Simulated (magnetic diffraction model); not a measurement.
# Solving a magnetic structure from powder neutron data: Li₃YbF₆

Space group Fm-3m (no. 225), a = 8.2380 Å.

| site | atom | x | y | z |
| --- | --- | --- | --- | --- |
| 4a | Yb | 0 | 0 | 0 |
| 24e | F | 0 | 0 | 0.7641 |
| 4b | Li | 1/2 | 0 | 0 |
| 8c | Li | 1/4 | 3/4 | 3/4 |

This is a made-up structure (elements placed in a structure type, unrelaxed), so the numbers test the method and describe no known phase.

Only Yb is taken to order (form factors of Yb3+); orders and moment sizes are assumed, and not adapted to the symmetry. Radiation: neutrons of λ = 2.0775 Å, 1.5° to 100°; isotropic B of 0.42 Å² (Yb), 0.9 Å² (F) and 1.08 Å² (Li). The intensities are simulated: I ∝ L Σ (|F_N|² + |F_M⊥|²) for unpolarised neutrons, with F_M = 2.695 fm/μB × Σ f(s) S exp(2πi Q·r) exp(−B s²) at Q = H ± k (one set where k and −k are equivalent), only the part normal to Q counting and L = 1/(sin²θ cos θ). For a modulated order the moment at position r is S exp(−2πi k·r) + c.c., with S = m/2 for a sine wave of amplitude m and S = m(u + iv)/2 for moments turning in a plane, u and v being orthogonal unit vectors in it; the phase factor of the sum at Q = H + k is then exp(2πi H·r). Form factors are spin-only for 3d ions and dipole or tabulated for f ions, scattering lengths are Sears's of 1992, and absorption is left out. A label names one of the reflections at its angle. The strongest nuclear line in the range is 100, and lines under 0.2 are left out.

Above the ordering temperature:

| 2θ (°) | index | I |
| --- | --- | --- |
| 25.23 | (1 1 1) | 80.0 |
| 29.21 | (2 0 0) | 100.0 |
| 41.79 | (2 2 0) | 2.4 |
| 49.44 | (3 1 1) | 40.7 |
| 51.80 | (2 2 2) | 23.9 |
| 60.58 | (4 0 0) | 62.9 |
| 66.68 | (3 3 1) | 12.6 |
| 68.65 | (4 2 0) | 82.0 |
| 76.30 | (4 2 2) | 2.0 |
| 81.87 | (5 1 1) | 47.1 |
| 91.01 | (4 4 0) | 68.7 |
| 96.49 | (5 3 1) | 52.0 |
| 98.32 | (6 0 0) | 65.8 |

Below it (cell unchanged):

```tsv
2θ (°)	I
2.69	199.0
23.75	6.1
25.23	80.0
26.45	2.0
26.92	5.4
29.21	100.0
29.34	3.2
32.00	1.3
39.81	2.4
41.79	2.4
41.88	1.5
43.88	2.1
46.80	2.1
48.63	2.3
49.44	40.7
50.13	1.3
50.41	2.2
51.80	23.9
52.15	1.7
53.58	1.2
57.49	0.4
60.58	62.9
60.65	0.7
63.72	0.3
64.52	1.6
65.78	1.0
66.01	0.6
66.68	12.6
67.26	0.6
67.49	0.6
68.65	82.0
68.72	1.0
68.95	1.5
70.17	0.6
71.60	0.8
73.56	0.7
```
(The table stops after 36 lines; 27 more lie at higher angle.)

**Question.** Check that the new lines index with k = (0.186 0 0), then choose among these models:
A. moments turning in the plane of [010] and [001], 3.1 μB on Yb
B. a sine wave with moments along [100] (amplitudes given), 3.1 μB on Yb
C. a sine wave with moments along [010] (amplitudes given), 3.1 μB on Yb
D. moments turning in the plane of [001] and [100], 3.1 μB on Yb

The new lines index as (0.186 0 0) at 2.69°, (0.814 1 1) at 23.75°, (1.814 0 0) at 26.45° and (1.186 1 1) at 26.92°, that is as H ± k with k = (0.186 0 0), one of 3 inequivalent arms of its star (k and −k counted as one), which a powder can't tell apart. Satellites come in pairs about each point of the reciprocal lattice.

Magnetic intensity, observed (below minus above) and for each model:

| 2θ (°) | index | observed | A | B | C | D |
| --- | --- | --- | --- | --- | --- | --- |
| 2.69 | (0.186 0 0) | 199.0 | 199.0 | <0.2 | 99.5 | 99.5 |
| 23.75 | (0.814 1 1) | 6.1 | 6.1 | 3.7 | 3.1 | 6.8 |
| 26.45 | (1.814 0 0) | 2.0 | 2.0 | <0.2 | 1.0 | 1.0 |
| 26.92 | (1.186 1 1) | 5.4 | 5.4 | 2.2 | 2.7 | 4.9 |
| 29.34 | (0.186 2 0) | 3.2 | 3.2 | 3.1 | 1.6 | 4.7 |
| 46.80 | (2.814 1 1) | 2.1 | 2.1 | 0.2 | 1.0 | 1.3 |
| 48.63 | (0.814 3 1) | 2.3 | 2.3 | 2.0 | 1.1 | 3.1 |
| 50.41 | (1.186 3 1) | 2.2 | 2.2 | 1.7 | 1.1 | 2.8 |

Model A matches.

The structure used: k = (0.186 0 0), moments turning in the plane of [010] and [001], 3.1 μB on Yb.

[Logs are printed without paths, hosts, clocks, repeated set-up lines and the standing remarks that a program may print on its own settings, such as how far it seeks lower states.]
